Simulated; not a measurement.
# Dielectric response of Li2O (111) films, part 4 of 4

Wanted: ε of antifluorite Li2O (111) by finite fields on slabs, and the band edges against the vacuum where run.

Plane-wave DFT, PBE, built-in PAW (the session's first sound run).

So far, gap on the k-mesh (eV): step 2 (relaxation, 6 atoms, units 2) 2.88; step 17 (atoms held, 15 atoms, units 5, field 0.1 V/Å) 2.53; step 18 (single point, 15 atoms, units 5, field -0.1 V/Å) 2.53; step 20 (field on, atoms free, 15 atoms, units 5, field 0.05 V/Å) 2.90; step 21 (relaxing in the field, 15 atoms, units 5, field -0.05 V/Å) 2.90.

## Step 22: Response with the atoms relaxed, 15 atoms, units 5

This step: plane-wave DFT, PBE, built-in PAW; response to a field along the normal, atoms relaxed.

Local field over the applied field, running mean. From the potentials at -0.05 and 0.05 V/Å; running mean over 2.667 Å, taken twice. Table of local field over applied field by z:

z (Å), local field over applied field and a bar from the least value:
```
        5      0.990 ##############################
        6      0.957 #############################
        7      0.751 ######################
        8      0.480 #############
        9      0.177 ##
       10      0.107 
       11      0.108 
       12      0.135 #
       13      0.125 #
       14      0.126 #
       15      0.127 #
       16      0.126 #
       17      0.125 #
       18      0.135 #
       19      0.108 
       20      0.107 
       21      0.177 ##
       22      0.479 #############
       23      0.750 ######################
       24      0.956 #############################
       25      0.990 ##############################
```

The induced dipole is that of a conductor 12.95 Å thick.

## Step 23: Electronic ε from the series

This step: plane-wave DFT, PBE, built-in PAW; permittivity from the thickness series, atoms held.

Each added layer adds t(1 − 1/ε) to the dipole term, so the slope against thickness gives ε without a choice of where the film ends.

This step gave:

```yaml
slope: 0.6579
intercept_of_the_fit: 2.180 Å
eps_of_the_interior: 2.923
```

Table of equivalent conductor thickness by distance between the outer atoms:

| distance between the outer atoms (Å) | equivalent conductor thickness (Å) |
| --- | --- |
| 3.93 | 4.76 |
| 6.60 | 6.53 |
| 11.95 | 10.0 |

By hand, from the thinnest and the thickest film: slope = (10.038 − 4.763) / (11.947 − 3.930) = 0.658, so ε = 1/(1 − 0.658) = 2.92.

## Step 24: Static ε from the series

This step: plane-wave DFT, PBE, built-in PAW; permittivity from the thickness series, atoms relaxed.

The same fit for the relaxed films. The nearer its slope lies to 1, the more ε hangs on small errors.

This step gave:

| Item | Value |
| --- | --- |
| slope | 0.8737 |
| intercept of the fit | 2.506 Å |
| ε of the interior | 7.921 |

The equivalent conductor thickness by distance between the outer atoms:

| distance between the outer atoms (Å) | equivalent conductor thickness (Å) |
| --- | --- |
| 3.93 | 5.94 |
| 6.60 | 8.28 |
| 11.95 | 12.9 |

By hand, from the thinnest and the thickest film: slope = (12.946 − 5.938) / (11.949 − 3.930) = 0.874, so ε = 1/(1 − 0.874) = 7.93. One nm of such a film has the capacitance of 3.9/7.93 = 0.49 nm of SiO₂ (its equivalent oxide thickness).

## Step 25: The bulk crystal

This step: plane-wave DFT, PBE, built-in PAW.

System of this step: antifluorite Li2O. It takes space group Fm-3m (No. 225, cubic). Conventional cell: a = 4.620 Å, b = 4.620 Å, c = 4.620 Å, α = 90.00°, β = 90.00°, γ = 90.00°. Nearest to O lie 8 Li at 2.00 Å. Nearest to Li lie 4 O at 2.00 Å. Farther neighbours and most contacts between anions are not listed.

Band edges are better read in the bulk than in a thin slab, where confinement and surface states shift them. The bulk run gives them against its mean potential.

The input, input.yaml:

```yaml
crystal:
  lattice:
    - [0.0, 2.31, 2.31]
    - [2.31, 0.0, 2.31]
    - [2.31, 2.31, 0.0]
  atoms:
    - { symbol: O, position: [0.0, 0.0, 0.0] }
    - { symbol: Li, position: [0.25, 0.25, 0.25] }
    - { symbol: Li, position: [0.75, 0.75, 0.75] }
kpoints:
  mp_grid: { grid: [10, 10, 10] }
  band_path: { path: [VBM, CBM], npoints: 1 }
hamiltonian:
  xc: pbe
scf:
  occupations: { method: fixed }
  convergence: { dr2_threshold: 1.0e-09 }
output:
  eigenvalues: true
checkpoint:
  write: bulk.run
  compress: false
  write_wavefunctions: false
```

On the command line:

```
$ dft run input.yaml --threads 4 --pin off --max-ram 8192MiB --backend cpu --events-out ev --progress --plain --runs-dir out
```

Numbers of over 12 decimals in the logs are rounded to 6 here.

What it wrote:

```text
[...]
Crystal: 3 atoms, lattice volume = 24.653 Å³
Basis set: ecut = 420 eV, 531 PW (Γ)
Bands: 10, of which v1, the nominal top of the filled ones, is band 6 counted from 1 (5 counted from 0)
Symmetry: 48 space group operations
[...]
k-points: 47 of 1000
[...]
SCF iter   1: F=—  HF=-979.862780 eV  |F-HF|=—  |Δ(HF+E_count)|=         —  Δρ=4.86e-4  dr2=8.78e-6  ethr=1.77e-3  ⟨swp⟩=3.9  Hψ=2442  notcnv=0  defer=58
[...]
SCF iter   8: F=-979.862680 eV  HF=-979.862680 eV  |F-HF|=3.48e-11  |Δ(HF+E_count)|=  3.91e-10  Δρ=4.71e-7  dr2=4.52e-11  ethr=8.33e-12  ⟨swp⟩=3.0  Hψ=1430  notcnv=0
SCF 1 converged in 8 iterations: F = -979.862680 eV  dr2 = 4.52e-11
[...]
SCF converged after 8 iterations
Free energy (F): -979.862680 eV
[...]
Internal energy: -979.862680 eV  (E = F + TS)
E sigma→0 (E₀):  -979.862680 eV
Fermi energy:    2.928061 eV
[...]
--- Band table (eV; the first three rows and the last of 47) ---
[...]
```

Run time: 0.82 s. Hardware: 4 threads of Arm Neoverse V1, shared host; peak memory 0.26 GiB.

Numbers from this step:

```yaml
gap_on_the_k_mesh: 4.992 eV
gap_along_the_path: 4.992 eV
smallest_direct_gap_along_the_path: 5.264 eV
gap_the_smaller_of_path_and_mesh: 4.992 eV
```

The gap is 4.99 eV.

## Step 26: Band edges against the vacuum, levels PBE

This step: plane-wave DFT, PBE, built-in PAW; band edges against the vacuum, bulk levels by PBE.

System of this step: Li2O (111), 5 units. The cell holds 15 atoms: 10 Li and 5 O. Its edges and angles: a = 3.267 Å, b = 3.267 Å, c = 30.003 Å, α = 90.0°, β = 90.0°, γ = 120.0°. It derives from Li2O (antifluorite Li2O). Vacuum lies along c.

The averaged potential in the middle of the thickest slab ties the bulk's levels to the vacuum level.

The input, align.yaml:

```yaml
surface:
  bulk: { run: bulk.run }
  slab: { run: rel5.run, axis: 3 }
  face: plus
  period: 2.66736
```

On the command line:

```
$ dft align-bands align.yaml -- --threads 4 --pin off
```

What it wrote:

```text
plus face
ionisation energy 3.943 eV
electron affinity -1.049 eV
  bulk: levels by pbe on the potential of pbe; from 13.67 to 16.34 Å its average varies by 0.0102 eV and climbs by -0.0000; the bulk's density to 0.19 %; the bulk's run parts from the cell's at basis.xc_grid, basis.xc_grid of the levels' run
  vacuum: slopes by 0.0000 eV/Å; line-up 5.5483 eV
  the slab's own level stands -0.004 eV from the bulk's
  of the slab's run: its band edges are its mesh's, and a band can turn off it. A run with kpoints.band_path: { path: [VBM, CBM], npoints: 1 } finds the zone's
```

Wall time 2.1 s (4 threads).

This step gave:

- ionisation energy: 3.943 eV
- electron affinity: -1.049 eV
- slab level shift: -0.004262 eV

Check by hand: ionisation energy less affinity, 3.94 − (-1.05) = 4.99 eV, is the bulk gap at this level.

The program warns that the averaged potential varies by 0.01 eV in the slab's middle, which these edges carry as an error.

## Step 27: The bulk with HSE06

This step: plane-wave DFT, HSE06, built-in PAW.

System of this step: antifluorite Li2O. The structure is cubic, space group Fm-3m (No. 225). Conventional cell: a = 4.620 Å, b = 4.620 Å, c = 4.620 Å, α = 90.00°, β = 90.00°, γ = 90.00°. Nearest to O lie 8 Li at 2.00 Å. Nearest to Li lie 4 O at 2.00 Å. Farther neighbours and most contacts between anions are not listed.

A hybrid functional removes part of the gap error, and is affordable in the small bulk cell.

input.yaml, the sections that differ from step 25:

```yaml
kpoints:
  mp_grid: { grid: [8, 8, 8] }
hamiltonian:
  xc: hse06
scf:
  occupations: { method: fixed }
  convergence: { dr2_threshold: 1.0e-08 }
checkpoint:
  write: bulk-hse.run
  compress: false
  write_wavefunctions: false
# crystal, output: as in step 25
```

On the command line:

```
$ dft run input.yaml --threads 4 --pin off --max-ram 8192MiB --backend cpu --events-out ev --progress --plain --runs-dir out
```

What it wrote:

```text
[...]
davidson cushion auto → on  (no smearing: the cushion is to keep the highest requested band from converging to the state above it; pin scf.eigensolver.cushion to override)
Crystal: 3 atoms, lattice volume = 24.653 Å³
Basis set: ecut = 420 eV, 531 PW (Γ)
Bands: 10, of which v1, the nominal top of the filled ones, is band 6 counted from 1 (5 counted from 0)
Symmetry: 48 space group operations
[...]
k-points: 29 of 512
[...]
SCF iter   1: F=—  HF=-979.862739 eV  |F-HF|=—  |Δ(HF+E_count)|=         —  Δρ=8.41e-4  dr2=1.12e-4  ethr=1.77e-3  ⟨swp⟩=2.0  Hψ=2180  notcnv=0
[...]
SCF iter   2: F=-979.862811 eV  HF=-979.862817 eV  |F-HF|=5.71e-6  |Δ(HF+E_count)|=   7.77e-5  Δρ=5.50e-4  dr2=3.87e-5  ethr=9.30e-7  ⟨swp⟩=3.6  Hψ=951  notcnv=0
SCF 1 stopped early in 2 iterations: F = -979.862811 eV  dr2 = 3.87e-5
[...]
Exchange kernel: α = 0.2500, screened, ω = 0.2079 Å⁻¹, Wigner–Seitz truncation, v(0) = 1046.8546 eV·Å³, q-mesh 8×8×8, nearest image of the exchange supercell L = 26.13 Å, pair-density grid 15×15×15, without the augmentation charges, whose exchange is taken in its separable form by FFT convolution over the k-point mesh (sized by the pseudopotential files, 18×18×18 at the most), smooth part of the exact exchange by density-matrix convolution
Frozen-core exchange: fock
SCF iter   1: F=—  HF=-979.821155 eV  |F-HF|=—  |Δ(HF+E_count)|=         —  Δρ=6.36e-3  dr2=1.12e-2  ethr=3.23e-6  ⟨swp⟩=5.8  Hψ=1383  notcnv=0
[...]
SCF iter   7: F=-979.820748 eV  HF=-979.820749 eV  |F-HF|=9.09e-8  |Δ(HF+E_count)|=   9.86e-6  Δρ=2.49e-5  dr2=1.30e-6  ethr=3.81e-9  ⟨swp⟩=4.0  Hψ=1102  notcnv=0
SCF 2 stopped early in 7 iterations: F = -979.820748 eV  dr2 = 1.30e-6
hybrid outer 1: dexx = +3.404e-3 eV, tail = 5.53e-6 eV
[...]
Frozen-core exchange: fock
SCF iter   1: F=—  HF=-979.820792 eV  |F-HF|=—  |Δ(HF+E_count)|=         —  Δρ=4.25e-5  dr2=6.07e-7  ethr=2.30e-7  ⟨swp⟩=2.4  Hψ=713  notcnv=0
[...]
SCF iter   2: F=-979.820792 eV  HF=-979.820792 eV  |F-HF|=6.15e-9  |Δ(HF+E_count)|=   4.05e-8  Δρ=6.65e-6  dr2=9.46e-9  ethr=2.22e-11  ⟨swp⟩=2.5  Hψ=1701  notcnv=0
SCF 3 converged in 2 iterations: F = -979.820792 eV  dr2 = 9.46e-9
hybrid outer 2: dexx = +3.425e-8 eV, tail = 2.39e-8 eV, Δε = 1.79e-3 eV (about 1.43e-4 eV left of the loop's levels)
hybrid SCF converged: 2 outer / 9 inner (+2 warm-up), last move |dexx| = 3.42e-8 eV, tail = 2.39e-8 eV
[...]
Free energy (F): -979.820792 eV
Frozen-core exchange: fock
[...]
Internal energy: -979.820792 eV  (E = F + TS)
E sigma→0 (E₀):  -979.820792 eV
Fermi energy:    1.714732 eV
[...]
--- Band table (eV; the first three rows and the last of 29) ---
[...]
```

The job ended after 4.8 s (4 threads; peak memory 1.2 GiB).

This step gave:

```
gap on the k-mesh : 6.582 eV
```

The gap is 6.58 eV.

## Step 28: Band edges against the vacuum, levels HSE06

This step: plane-wave DFT, PBE, built-in PAW; band edges against the vacuum, bulk levels by HSE06.

System of this step: Li2O (111), 5 units. The cell holds 15 atoms: 10 Li and 5 O. Its edges and angles: a = 3.267 Å, b = 3.267 Å, c = 30.003 Å, α = 90.0°, β = 90.0°, γ = 120.0°. It derives from Li2O (antifluorite Li2O). Vacuum lies along c.

The same line-up with the hybrid's levels.

The input, align.yaml:

```yaml
surface:
  bulk: { run: bulk.run, levels_from: { run: bulk-hse.run } }
  slab: { run: rel5.run, axis: 3 }
  face: plus
  period: 2.66736
```

On the command line:

```
$ dft align-bands align.yaml -- --threads 4 --pin off
```

What it wrote:

```text
plus face
ionisation energy 5.156 eV
electron affinity -1.426 eV
  bulk: levels by hse06 on the potential of pbe; from 13.67 to 16.34 Å its average varies by 0.0102 eV and climbs by -0.0000; the bulk's density to 0.19 %; the bulk's run parts from the cell's at basis.xc_grid, basis.xc_grid of the levels' run
  vacuum: slopes by 0.0000 eV/Å; line-up 5.5483 eV
  of the bulk's run: of the levels' run: its band edges are its mesh's, and a band can turn off it. A run with kpoints.band_path: { path: [VBM, CBM], npoints: 1 } finds the zone's; its band edges are of a coarser mesh than the slab's or the interface's, whose density can shift them: a run under levels_from is taken as it is
[...]
```

Wall time 0.09 s (4 threads).

This step gave:

* ionisation energy: 5.156 eV
* electron affinity: -1.426 eV

Check by hand: ionisation energy less affinity, 5.16 − (-1.43) = 6.58 eV, is the bulk gap at this level.

The program warns that the averaged potential varies by 0.01 eV in the slab's middle, which these edges carry as an error.

## Step 29: A changed input: efield.amplitude = 0.2

This step: plane-wave DFT, PBE, built-in PAW.

System of this step: Li2O (111), 2 units. The cell holds 6 atoms: 4 Li and 2 O. Cell: a = 3.267 Å, b = 3.267 Å, c = 22.001 Å, α = 90.0°, β = 90.0°, γ = 120.0°. It derives from Li2O (antifluorite Li2O). Vacuum lies along c.

A run with a changed input: it repeats the earlier run at 0.1 V/Å, 2 units with efield.amplitude from 0.1 to 0.2.

The input, input.yaml:

```yaml
crystal:
  lattice:
    - [3.2668333279, -2.9e-09, 0.0]
    - [-1.6334166614, 2.8291606533, 0.0]
    - [0.0, 0.0, 22.0010373655]
  atoms:
    - { symbol: Li, position: [0.6666666667, 0.3333333333, 0.4106945973] }
    - { symbol: O, position: [0.3333333333, 0.6666666667, 0.4388256574] }
    - { symbol: Li, position: [0.0, 0.0, 0.469498444] }
    - { symbol: Li, position: [0.3333333333, 0.6666666667, 0.530501556] }
    - { symbol: O, position: [0.0, 0.0, 0.5611743453] }
    - { symbol: Li, position: [0.6666666667, 0.3333333333, 0.5893054] }
kpoints:
  mp_grid: { grid: [12, 12, 1] }
hamiltonian:
  xc: pbe
scf:
  occupations: { method: fixed }
  convergence: { dr2_threshold: 1.0e-10 }
efield:
  axis: 3
  dipole_correction: true
  ramp_position: 0.97
  ramp_width: 0.06
  amplitude: 0.2
output:
  write_potential: true
  write_density: true
  volumetric_format: npy
```

On the command line:

```
$ dft run input.yaml --threads 4 --pin off --max-ram 8192MiB --backend cpu --events-out ev --progress --plain --runs-dir out
```

What it wrote:

```text
[...]
Crystal: 6 atoms, lattice volume = 203.342 Å³
Basis set: ecut = 420 eV, 4069 PW (Γ)
Bands: 18, of which v1, the nominal top of the filled ones, is band 12 counted from 1 (11 counted from 0)
Symmetry: 6 space group operations
k-points: 19 of 144 (time reversal used)
[...]
SCF iter   1: F=—  HF=-1965.712024 eV  |F-HF|=—  |Δ(HF+E_count)|=         —  Δρ=7.79e-2  dr2=1.86e1  ethr=3.10e-3  p=0.073 e·Å  D=6.47e-2 V/Å  ΔV_dip=-1.42 eV  dr2_dipole=2.18e-3  V_vac-E_F(+/−)=17.15/14.59 eV  ⟨swp⟩=5.6  Hψ=1725  notcnv=0  defer=70
[...]
SCF iter  13: F=-1959.113830 eV  HF=-1959.113830 eV  |F-HF|=6.14e-12  |Δ(HF+E_count)|=  5.91e-12  Δρ=9.43e-8  dr2=1.50e-11  ethr=1.00e-12  p=0.049 e·Å  D=4.34e-2 V/Å  ΔV_dip=-0.95 eV  dr2_dipole=9.42e-15  V_vac-E_F(+/−)=5.38/2.35 eV  ⟨swp⟩=11.7  Hψ=1822  notcnv=0
SCF 1 converged in 13 iterations: F = -1959.113830 eV  dr2 = 1.50e-11
[...]
SCF converged after 13 iterations
[...]
Free energy (F): -1959.113830 eV
[...]
Internal energy: -1959.113830 eV  (E = F + TS)
E sigma→0 (E₀):  -1959.113830 eV
Fermi energy:    -2.252286 eV
Dipole field:    D = 0.043351 V/Å  (p = 0.048715 e·Å, saw-weighted, corrected)
Work function:   not extracted (applied field tilts the vacuum); planar V_es + V_field profile in the machine report
[...]
--- Band table (eV; the first three rows and the last of 19) ---
  k-point 0: bands = [... 8 lower, -2.5222, -2.5222, -2.2523, -2.2523, 0.2424, 1.0555, 1.1875, 2.5795, ... 2 higher]
  k-point 1: bands = [... 8 lower, -2.6298, -2.5877, -2.3999, -2.2931, 0.3665, 1.1868, 1.2997, 2.7033, ... 2 higher]
  k-point 2: bands = [... 8 lower, -2.8028, -2.7559, -2.7090, -2.4061, 0.7312, 1.5648, 1.6421, 3.0704, ... 2 higher]
  k-point 18: bands = [... 8 lower, -3.8405, -3.3972, -3.0258, -2.8691, 4.8111, 5.4328, 5.8401, 5.9337, ... 2 higher]
```

It took 2.7 s on 4 threads; peak memory 0.41 GiB; 10 s of CPU time.

This step gave:

* gap on the k-mesh: 2.495 eV
* dipole along the normal: 0.04871 e·Å

| quantity | this run | earlier run | difference |
| --- | --- | --- | --- |
| dipole along the normal (e·Å) | 0.04871 | 0.02433 | 0.024 |
| gap on the k-mesh (eV) | 2.495 | 2.748 | -0.25 |

The applied field differs between the two, so the dipoles differ in any case.

Besides the dipole, what moves beyond 0.01 in its unit (for the dipole 0.5 % and 5e-5 e·Å): gap on the k-mesh (-0.253 eV).

## Step 30: Varying the input

An input spoilt on purpose, to show how the run answers: it repeats the earlier run at 0.1 V/Å, 2 units with efield.ramp_position from 0.97 to 0.475, and scf.max_iter set to 75.

input.yaml, as its differences from that of step 29:

```diff
@@ -19,2 +19,3 @@
   convergence: { dr2_threshold: 1.0e-10 }
+  max_iter: 75
 efield:
@@ -22,5 +23,5 @@
   dipole_correction: true
-  ramp_position: 0.97
+  ramp_position: 0.475
   ramp_width: 0.06
-  amplitude: 0.2
+  amplitude: 0.1
 output:
```

What it wrote:

```text
Engine: dft, aarch64-unknown-linux-gnu
Pseudopotentials: kind: paw
Pseudopotential: Li, paw, valence charge 3, recommended cutoff 420 eV (normal), Li.paw
Pseudopotential: O, paw, valence charge 6, recommended cutoff 420 eV (normal), O.paw
Functional definition: PBE
  parameter kappa = 0.804
  parameter beta = 0.066725
  exchange = pbe_x(kappa = kappa, mu = beta*pi^2/3)
  correlation = pbe_c(beta = beta)
Crystal: 6 atoms, lattice volume = 203.342 Å³
Basis set: ecut = 420 eV, 4069 PW (Γ)
Bands: 18, of which v1, the nominal top of the filled ones, is band 12 counted from 1 (11 counted from 0)
Symmetry: 6 space group operations
k-points: 19 of 144 (time reversal used)
Non-local potential: Li, projectors of the file, l = 0: 3, l = 1: 2, l = 2: 1
Non-local potential: O, projectors of the file, l = 0: 2, l = 1: 2, l = 2: 1
PAW form: soft (Blöchl's): semilocal exchange-correlation on the pseudo side does not see the compensation charge
PAW one-centre angular grid: Li, 110 points (default); XC on 64 Gauss nodes
PAW one-centre angular grid: O, 110 points (default); XC on 64 Gauss nodes
Initial density: superposition of atomic densities (neutral atoms: chi_scale 0, normalization atom, screened)
Initial wavefunctions: pseudopotential atomic-orbital guess
Functional: x = pbe(κ = 0.804, μ = 0.219515), c = pbe(β = 0.066725)
Error: efield: ion 2 (Li) at fractional coordinate 0.4695 along the field axis lies inside the sawtooth ramp with 2 of the planes that the density is read on at each end, [0.4617, 0.5483] — the ramp must sit in vacuum (an ion there feels the fictitious reversed slope); set or move the ramp (efield.ramp_position / ramp_width) or move the geometry
```

Wall time 0.13 s (4 threads); peak memory 0.23 GiB.

The program refused the input before any cycle.

The program's message: “Error: efield: ion 2 (Li) at fractional coordinate 0.4695 along the field axis lies inside the sawtooth ramp with 2 of the planes that the density is read on at each end, [0.4617, 0.5483] — the ramp m …”

The fault put into the input: the ramp among the atoms.

## Step 31: Summary of results

```yaml
electronic_eps_from_the_thickness_series: 2.92
static_eps_from_the_thickness_series: 7.92
local_electronic_eps_middle_of_5_units: 2.93
ionisation_energy_levels_by_pbe: 3.94 eV
electron_affinity_levels_by_pbe: -1.05 eV
ionisation_energy_levels_by_hse06: 5.16 eV
electron_affinity_levels_by_hse06: -1.43 eV
```

**Reading.** The films give an electronic ε of 2.92 and a static ε of 7.92. The slope of the series and the field inside the thickest film give 2.92 and 2.93, in agreement. Ions raise ε from 2.92 to 7.92. HSE06 levels deepen the valence edge by 1.21 eV on the same PBE surface dipole. The bulk conduction edge lies above the vacuum level: a negative electron affinity. The alignment warns that the averaged potential still varies by 0.01 eV in the slab's middle, which the band edges carry as an error. The in-plane lattice constants are held at typed bulk values. Semilocal functionals tend to overestimate the electronic ε a little.

[Logs are printed without paths, hosts, clocks, repeated set-up lines and the standing remarks that a program may print on its own settings, such as how far it seeks lower states.]

[Hosts, paths, dates, database ids (printed as entryN), source tags and the programs' standing remarks are cut or masked in the printed files.]

[Maps of the electrostatic potential energy from the program leave out the sawtooth potential of an applied field or a dipole correction, so their vacuum need not be flat; planar profiles and work functions include it.]
